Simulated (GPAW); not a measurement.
# Polarising YI3 monolayer with a field along the normal

The dipole of the cell at several fields, atoms fixed. What does the strongest field give, and what length does the slope stand for?

Set-up. GPAW 26.7.0, plane waves (400 eV), PAW setups, PBE, 6×6 mesh, a dipole layer in the vacuum; geometry relaxed without an applied field with GPAW. The cell's area is 51.46 Å², and e/ε0 = 180.95 V Å.

Results, with one row withheld:

| field (V/Å) | dipole (e Å) |
| --- | --- |
| −0.2 | −0.2976 |
| −0.1 | −0.1488 |
| −0.05 | −0.0744 |
| 0.05 | 0.0744 |
| 0.1 | 0.1488 |
| 0.2 | 0.2976 |
| 0.3 | ? |

**Question.** What is the dipole at 0.3 V/Å?

A: A line through the 6 points has the slope α = 1.488 e Å per V/Å and the intercept p₀ = 0.0000 e Å (r.m.s. residual 3.9e−17). At 0.3 V/Å it gives p = 0.0000 + 1.488 × 0.3 = 0.4464 e Å; the run gives 0.4465 e Å, so the response stays linear to 0.0 % of the induced part. Dividing by ε0 and the area: α/(ε0 A) = 1.488 × 180.95 / 51.46 = 5.23 Å, against 3.53 Å between the outer nuclei. For a gapped layer this length is t(1 − 1/ε), so it fixes ε only once a thickness t is chosen.

Caveats: This is the electronic response alone; ions that move would add to it in polar layers. No run was spin-polarised, so magnetic states weren't tested. Spin-orbit coupling is left out, which matters for the heavier atoms here.

Wall times in the study that this comes from, which may hold more runs than are used here (GPAW, PBE, YI3, 8 atoms, k-mesh 6×6), all on 1 thread of Arm Neoverse V1, shared host:

| run | cutoff | runs | wall time |
| --- | --- | --- | --- |
| relaxation | 600 eV | 1 | 83 min |
| whole script | 400 eV | 8 | 2.5 to 7.4 min each |
